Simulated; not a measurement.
# A BeTe/ZnS heterostructure: alignment and tunnelling, part 4 of 5

Is the second crystal in BeTe/ZnS a barrier for electrons, for holes, or both? The lead is BeTe zinc blende(001) and the layer set into it ZnS zinc blende(001), on a common net of side 3.854 Å (-3.7 % and +0.0 % against typed lattice constants near PBE's). Layer spacings come from each crystal relaxed along the normal on that net, and the joins take bond lengths estimated from both crystals. The first steps treat the bulk crystals alone. LDA has lattice constants of its own, so the true strain differs.

LDA DFT, plane waves, PAW files (the session's first sound run).

So far. Step 9 (T(E) of the stack, stack BeTe 14 / ZnS 8, barrier …): At the listed wavevectors the lead's channels close after -0.18 eV and open again at +1.50 eV (grid energies). At +1.70 eV, 0.2 eV over the upper of these grid energies, the mean transmission is 0.23, and at -0.38 eV it is 0.0031. In the worse lead the potential repeats within 4.3 meV, which the program lets pass. Step 11 (Aligning the bands): The valence offset is -1.17 eV.

## (13) Relaxing the interfaces

This step: LDA DFT, plane waves, PAW files.

The stack is relaxed at a fixed cell, since the spacings at the joins were only estimated. The total length stays as laid. The atoms in the middle of the lead are held.

input.yaml

```yaml
crystal:
  lattice:
    - [3.854, 0.0, 0.0]
    - [0.0, 3.854, 0.0]
    - [1.927, 1.927, 29.8623471247]
  atoms:
    - { symbol: Be, position: [0.0, 0.0, 0.0] }
    - { symbol: Te, position: [0.4764124201, -0.0235875799, 0.0471751598] }
    - { symbol: Be, position: [0.4528248402, 0.4528248402, 0.0943503196] }
    - { symbol: Te, position: [-0.0707627397, 0.4292372603, 0.1415254794] }
    - { symbol: Be, position: [-0.0943503196, -0.0943503196, 0.1887006391] }
    - { symbol: Te, position: [0.3820621005, -0.1179378995, 0.2358757989] }
    - { symbol: Be, position: [0.3584745206, 0.3584745206, 0.2830509587] }
    - { symbol: Te, position: [-0.1651130592, 0.3348869408, 0.3302261185] }
    - { symbol: Be, position: [-0.1887006391, -0.1887006391, 0.3774012783] }
    - { symbol: Te, position: [0.287711781, -0.212288219, 0.4245764381] }
    - { symbol: Be, position: [0.2641242011, 0.2641242011, 0.4717515979] }
    - { symbol: Te, position: [-0.2594633788, 0.2405366212, 0.5189267576] }
    - { symbol: Be, position: [-0.2830509587, -0.2830509587, 0.5661019174] }
    - { symbol: Te, position: [0.1933614614, -0.3066385386, 0.6132770772] }
    - { symbol: Zn, position: [0.1630467399, 0.1630467399, 0.6739065202] }
    - { symbol: S, position: [-0.3583190773, 0.1416809227, 0.7166381547] }
    - { symbol: Zn, position: [-0.3796848946, -0.3796848946, 0.7593697892] }
    - { symbol: S, position: [0.0989492881, -0.4010507119, 0.8021014237] }
    - { symbol: Zn, position: [0.0775834709, 0.0775834709, 0.8448330582] }
    - { symbol: S, position: [-0.4437823464, 0.0562176536, 0.8875646927] }
    - { symbol: Zn, position: [-0.4651481636, -0.4651481636, 0.9302963272] }
    - { symbol: S, position: [0.0134860191, -0.4865139809, 0.9730279617] }
kpoints:
  mp_grid: { grid: [6, 6, 1] }
scf:
  occupations: { method: fixed }
  max_iter: 120
hamiltonian:
  xc: lda
relax:
  f_tol: 0.03
  max_steps: 40
  constraints: [{ sites: [2, 3, 4, 5, 6, 7, 8, 9, 10, 11] }]
output:
  forces: true
```

Launch:

```bash
$ dft run input.yaml --threads 4 --pin off --max-ram 10240MiB --backend cpu --events-out ev --progress --plain --runs-dir out
```

Numbers of over 12 decimals in the logs are rounded to 6 here.

Output:

```text
[...]
Crystal: 22 atoms, lattice volume = 443.555 Å³
Basis set: ecut = 420 eV, 8695 PW (Γ)
Bands: 121, of which v1, the nominal top of the filled ones, is band 99 counted from 1 (98 counted from 0)
Symmetry: 1 space group operations
k-points: 20 of 36 (time reversal used)
[...]
SCF iter   1: F=—  HF=-64882.467014 eV  |F-HF|=—  |Δ(HF+E_count)|=         —  Δρ=5.76e-3  dr2=2.45e-1  ethr=1.77e-3  ⟨swp⟩=6.3  Hψ=8246  notcnv=0  defer=381
[...]
SCF iter   6: F=-64882.400946 eV  HF=-64882.400945 eV  |F-HF|=4.53e-7  |Δ(HF+E_count)|=   2.63e-6  Δρ=3.84e-5  dr2=7.49e-6  ethr=1.14e-8  ⟨swp⟩=3.0  Hψ=8414  notcnv=0
SCF 1 converged in 6 iterations: F = -64882.400946 eV  dr2 = 7.49e-6
[...]
relax step   1: F+E_penalty+E_count = -64882.40094584 eV  Δ(F+E_penalty+E_count) = +0.000e0 eV  max|allowed force component| = 9.630e-1 eV/Å  Δτ_max = 0.0000 Å  (6 SCF iters, dr2 threshold 2.25e-5 eV, accepted)
[...]
SCF iter   6: F=-64882.561375 eV  HF=-64882.561376 eV  |F-HF|=1.09e-6  |Δ(HF+E_count)|=   1.42e-5  Δρ=3.59e-5  dr2=7.98e-6  ethr=2.93e-8  ⟨swp⟩=3.1  Hψ=8627  notcnv=0
SCF 2 converged in 6 iterations: F = -64882.561375 eV  dr2 = 7.98e-6
[...]
relax step   2: F+E_penalty+E_count = -64882.56137504 eV  Δ(F+E_penalty+E_count) = -1.604e-1 eV  max|allowed force component| = 5.019e-1 eV/Å  Δτ_max = 0.1947 Å  (6 SCF iters, dr2 threshold 5.80e-5 eV, accepted)
SCF iter   1: F=—  HF=-64882.602780 eV  |F-HF|=—  |Δ(HF+E_count)|=         —  Δρ=1.66e-3  dr2=1.32e-2  ethr=3.90e-5  ⟨swp⟩=7.0  Hψ=6286  notcnv=0  defer=400
[...]
SCF iter   5: F=-64882.599465 eV  HF=-64882.599467 eV  |F-HF|=2.00e-6  |Δ(HF+E_count)|=   3.60e-5  Δρ=3.03e-5  dr2=5.11e-6  ethr=7.95e-9  ⟨swp⟩=3.2  Hψ=8956  notcnv=0
SCF 3 converged in 5 iterations: F = -64882.599465 eV  dr2 = 5.11e-6
relax step   3: F+E_penalty+E_count = -64882.59946526 eV  Δ(F+E_penalty+E_count) = -3.809e-2 eV  max|allowed force component| = 9.958e-2 eV/Å  Δτ_max = 0.0586 Å  (5 SCF iters, dr2 threshold 1.57e-5 eV, accepted)
SCF iter   1: F=—  HF=-64882.601392 eV  |F-HF|=—  |Δ(HF+E_count)|=         —  Δρ=5.36e-4  dr2=6.93e-4  ethr=4.84e-6  ⟨swp⟩=5.8  Hψ=4766  notcnv=0  defer=400
[...]
SCF iter   6: F=-64882.601040 eV  HF=-64882.601040 eV  |F-HF|=9.92e-9  |Δ(HF+E_count)|=   6.15e-8  Δρ=2.53e-6  dr2=3.67e-8  ethr=5.05e-11  ⟨swp⟩=4.8  Hψ=7996  notcnv=0
SCF 4 converged in 6 iterations: F = -64882.601040 eV  dr2 = 3.67e-8
relax step   4: F+E_penalty+E_count = -64882.60104032 eV  Δ(F+E_penalty+E_count) = -1.575e-3 eV  max|allowed force component| = 1.305e-2 eV/Å  Δτ_max = 0.0164 Å  (6 SCF iters, accepted)
SCF converged after 6 iterations
Free energy (F): -64882.601040 eV
[...]
Internal energy: -64882.601040 eV  (E = F + TS)
E sigma→0 (E₀):  -64882.601040 eV
Fermi energy:    7.867861 eV
[...]
--- Forces (eV/Å), atoms counted from 1 ---
  atom   1  Be    -0.00000149     0.00000536    -0.00021484
  atom   2  Te     0.00000170     0.00000042    -0.00528273
  atom   3  Be     0.00000710     0.00003775     0.03981368
  atom   4  Te     0.00001856    -0.00004319     0.01445488
  atom   5  Be    -0.00001079     0.00003651    -0.00015757
  atom   6  Te     0.00001775    -0.00003408    -0.00068759
  atom   7  Be    -0.00003154     0.00001616     0.00012012
  atom   8  Te     0.00002191    -0.00002204    -0.00000786
  atom   9  Be    -0.00003321     0.00001408     0.00086446
  atom  10  Te     0.00003541    -0.00002294    -0.00049527
  atom  11  Be    -0.00000744     0.00002090    -0.00544315
  atom  12  Te     0.00000312     0.00000641    -0.04741501
  atom  13  Be     0.00000210     0.00000160     0.00298957
  atom  14  Te    -0.00000508    -0.00000023    -0.00489838
  atom  15  Zn     0.00000152    -0.00000029     0.01071676
  atom  16  S      0.00000384     0.00001073    -0.01305202
  atom  17  Zn    -0.00000535    -0.00001021     0.00324929
  atom  18  S      0.00000754    -0.00001196    -0.00109505
  atom  19  Zn     0.00001343     0.00000635     0.00258989
  atom  20  S     -0.00002025     0.00001309    -0.00618473
  atom  21  Zn    -0.00000345    -0.00000880     0.00787778
  atom  22  S      0.00000590    -0.00000687     0.00226058
  max |Σ_I F_I| component: 2.13e-5 eV/Å
--- Relaxed structure (4 steps of the walk, 4 accepted, 0 SCFs on fresh bases) ---
  F+E_penalty+E_count = -64882.60104032 eV   max|allowed force component| = 1.305e-2 eV/Å
  atoms:
    - { symbol: Be, position: [-0.000153665, -0.000153911, 0.000312457] }
    - { symbol: Te, position: [0.476175, -0.023827, 0.047655] }
    - { symbol: Be, position: [0.452825, 0.452825, 0.094350] }
    - { symbol: Te, position: [-0.070763, 0.429237, 0.141525] }
    - { symbol: Be, position: [-0.094350, -0.094350, 0.1887006391] }
    - { symbol: Te, position: [0.382062, -0.117938, 0.2358757989] }
    - { symbol: Be, position: [0.358475, 0.358475, 0.283051] }
    - { symbol: Te, position: [-0.16511305925, 0.334887, 0.3302261185] }
    - { symbol: Be, position: [-0.188701, -0.188701, 0.377401] }
    - { symbol: Te, position: [0.287712, -0.212288, 0.4245764381] }
    - { symbol: Be, position: [0.264124, 0.264124, 0.4717515979] }
    - { symbol: Te, position: [-0.259463, 0.240537, 0.5189267576] }
    - { symbol: Be, position: [-0.283011, -0.283010, 0.566019] }
    - { symbol: Te, position: [0.193851, -0.306153, 0.612294] }
    - { symbol: Zn, position: [0.166110, 0.166103, 0.667781] }
    - { symbol: S, position: [-0.355180, 0.144815, 0.710360] }
    - { symbol: Zn, position: [-0.376481, -0.376486, 0.752961] }
    - { symbol: S, position: [0.102287, -0.397711, 0.795424] }
    - { symbol: Zn, position: [0.081053, 0.081049, 0.837905] }
    - { symbol: S, position: [-0.440199, 0.059795, 0.880409] }
    - { symbol: Zn, position: [-0.461435, -0.461440, 0.922878] }
    - { symbol: S, position: [0.017034, -0.482968, 0.965940] }
```

Wall time 71 s (4 threads of Arm Neoverse V2, shared host); peak memory 1.7 GiB.

The steps of the relaxation:

| step | energy less that of the first step (eV) | largest force component (eV/Å) |
| --- | --- | --- |
| 1 | 0.0000 | 0.9630 |
| 2 | -0.1604 | 0.5019 |
| 3 | -0.1985 | 0.0996 |
| 4 | -0.2001 | 0.0131 |

The atoms that moved most (Å):

```
atom     dx     dy      dz  length
Zn21  0.000  0.000  -0.222   0.222
 S20  0.000  0.000  -0.214   0.214
 S22  0.000  0.000  -0.212   0.212
Zn19  0.000  0.000  -0.207   0.207
 S18  0.000  0.000  -0.199   0.199
Zn17  0.000  0.000  -0.191   0.191
 S16  0.000  0.000  -0.187   0.187
Zn15  0.000  0.000  -0.183   0.183
```

This step gave:

```yaml
free_energy: -64882.6010 eV
fermi_energy: 7.868 eV
```

The largest force component on a free atom ends at 0.013 eV/Å.

## (14) T(E) with relaxed joins, stack BeTe 14 / ZnS 8, barrier thickness 9.74 Å

This step: LDA DFT, plane waves, PAW files; ballistic transmission by layer matching, the first crystal as both leads.

T(E) again on the relaxed positions.

input.yaml

```yaml
crystal:
  lattice:
    - [3.854, 0.0, 0.0]
    - [0.0, 3.854, 0.0]
    - [1.927, 1.927, 29.8623471247]
  atoms:
    - { symbol: Be, position: [-0.0001536646, -0.0001539109, 0.000312457] }
    - { symbol: Te, position: [0.4761748231, -0.0238268642, 0.047654619] }
    - { symbol: Be, position: [0.4528248402, 0.4528248402, 0.0943503196] }
    - { symbol: Te, position: [-0.0707627397, 0.4292372603, 0.1415254794] }
    - { symbol: Be, position: [-0.0943503196, -0.0943503196, 0.1887006391] }
    - { symbol: Te, position: [0.3820621006, -0.1179378995, 0.2358757989] }
    - { symbol: Be, position: [0.3584745207, 0.3584745206, 0.2830509587] }
    - { symbol: Te, position: [-0.1651130592, 0.3348869407, 0.3302261185] }
    - { symbol: Be, position: [-0.1887006391, -0.1887006392, 0.3774012783] }
    - { symbol: Te, position: [0.287711781, -0.2122882191, 0.4245764381] }
    - { symbol: Be, position: [0.2641242011, 0.264124201, 0.4717515979] }
    - { symbol: Te, position: [-0.2594633788, 0.2405366212, 0.5189267576] }
    - { symbol: Be, position: [-0.283011192, -0.2830096143, 0.5660190777] }
    - { symbol: Te, position: [0.1938513217, -0.3061528981, 0.6122938467] }
    - { symbol: Zn, position: [0.166109524, 0.1661030209, 0.6677809535] }
    - { symbol: S, position: [-0.3551802441, 0.1448150102, 0.7103596341] }
    - { symbol: Zn, position: [-0.3764812247, -0.3764857421, 0.7529606203] }
    - { symbol: S, position: [0.1022872815, -0.3977110208, 0.7954238901] }
    - { symbol: Zn, position: [0.0810532905, 0.0810486278, 0.8379047799] }
    - { symbol: S, position: [-0.4401989171, 0.0597949185, 0.8804085688] }
    - { symbol: Zn, position: [-0.4614346766, -0.4614398517, 0.9228777421] }
    - { symbol: S, position: [0.017034326, -0.4829679811, 0.9659399506] }
kpoints:
  mp_grid: { grid: [6, 6, 1] }
scf:
  occupations: { method: fixed }
  max_iter: 120
hamiltonian:
  xc: lda
output:
  eigenvalues: true
  dos: null
  transmission:
    leads: [[6, 8]]
    kpoints: [[0.0, 0.0], [0.5, 0.5]]
    e_range: [-1.5, 3.6]
    de: 0.06
  write_potential: true
  write_density: true
  volumetric_format: npy
checkpoint:
  write: relaxed.run
  compress: false
  write_wavefunctions: false
```

Output:

```text
Warning: the atoms were moved onto the symmetric positions of the space group found under crystal.symmetry.tolerance 1.0e-5 (fractional; no operation is sought that the atoms, as they stand in a round, miss by more than twice it, and no atom is moved by as much as it), and the run uses the moved positions. Before a round's move an operation carried an atom to 4.45e-5 Å from where it should land, the largest such dist [...]
[...]
Crystal: 22 atoms, lattice volume = 443.555 Å³
Basis set: ecut = 420 eV, 8695 PW (Γ)
Bands: 121, of which v1, the nominal top of the filled ones, is band 99 counted from 1 (98 counted from 0)
Symmetry: 1 space group operations
k-points: 20 of 36 (time reversal used)
[...]
SCF iter   1: F=—  HF=-64882.662789 eV  |F-HF|=—  |Δ(HF+E_count)|=         —  Δρ=5.71e-3  dr2=2.13e-1  ethr=1.77e-3  ⟨swp⟩=5.8  Hψ=8748  notcnv=0  defer=372
[...]
SCF iter   9: F=-64882.601040 eV  HF=-64882.601040 eV  |F-HF|=7.58e-8  |Δ(HF+E_count)|=   1.14e-7  Δρ=4.17e-6  dr2=5.90e-8  ethr=5.05e-11  ⟨swp⟩=13.6  Hψ=13633  notcnv=0
SCF 1 converged in 9 iterations: F = -64882.601040 eV  dr2 = 5.90e-8
[...]
transmission: 12 of 76 steps passed
transmission: 20 of 76 steps passed
[...]
transmission: 76 of 76 steps passed
SCF converged after 9 iterations
Free energy (F): -64882.601040 eV
[...]
Internal energy: -64882.601040 eV  (E = F + TS)
E sigma→0 (E₀):  -64882.601040 eV
Fermi energy:    7.867867 eV
[...]
--- Band table (eV; the first three rows and the last of 20) ---
  k-point 0: bands = [... 95 lower, 7.3855, 7.4394, 7.6865, 7.8679, 9.4003, 9.4284, 9.7100, 9.8642, ... 18 higher]
  k-point 1: bands = [... 95 lower, 7.0629, 7.2324, 7.2795, 7.6039, 9.8195, 9.9425, 10.2171, 10.3602, ... 18 higher]
  k-point 2: bands = [... 95 lower, 6.5514, 6.8406, 7.0898, 7.2599, 10.0014, 10.2916, 10.3544, 10.5764, ... 18 higher]
  k-point 19: bands = [... 95 lower, 4.7044, 4.7368, 4.7394, 4.8565, 9.5155, 9.5914, 9.8265, 10.1136, ... 18 higher]
--- Transmission ---
  basis      : 137 plane waves across, 38 finite elements along
  points     : 2, as listed
[...]
channels       : 0.000000e0 a spin
[...]
slowest decay  : 0.2026 /Å at (0.0000, 0.0000)
  junction   : crystal 0 to crystal 0, 9.82 to 36.87 Å
    transmission   : 0.000000e0 a spin
[...]
```

Elapsed: 46 s, on 4 threads; peak memory 1.8 GiB; 3 min of CPU time.

Numbers from this step:

```
gap on the k-mesh                : 1.532 eV
potential step in the lower lead : 1.2 meV
```

One spin. Transmission, mean over the listed wavevectors against energy, zero at the highest filled level on the SCF mesh:

energy (eV), transmission, mean over the listed wavevectors and a bar:
```
    -1.50       0.69 ###########
    -1.32       0.55 #########
    -1.14       0.48 #######
    -0.96       0.35 #####
    -0.78       0.20 ###
    -0.60       0.09 #
    -0.42       0.03 
    -0.24       0.00 
    -0.12       0.00 
     0.00       0.00 
     0.06       0.00 
     0.24       0.00 
     0.42       0.00 
     0.60       0.00 
     0.78       0.00 
     0.96       0.00 
     1.14       0.00 
     1.32       0.00 
     1.50       0.00 
     1.68       0.10 ##
     1.86       0.28 ####
     1.98       0.83 #############
     2.04       0.70 ###########
     2.22       0.72 ###########
     2.34       0.87 ##############
     2.40       1.02 ################
     2.52       1.00 ################
     2.70       1.39 ######################
     2.88       1.40 ######################
     3.06       1.80 ############################
     3.24       1.93 ##############################
     3.42       1.86 #############################
     3.60       1.78 ############################
```

At the listed wavevectors the lead's channels close after -0.06 eV and open again at +1.56 eV (grid energies). At +1.76 eV, 0.2 eV over the upper of these grid energies, the mean transmission is 0.16, and at -0.26 eV it is 0.0034. In the worse lead the potential repeats within 1.2 meV, which the program lets pass.

[end of part 4 of 5]

[Logs are printed without paths, hosts, clocks, repeated set-up lines and the standing remarks that a program may print on its own settings, such as how far it seeks lower states.]

[Hosts, paths, dates, database ids (printed as entryN), source tags and the programs' standing remarks are cut or masked in the printed files.]
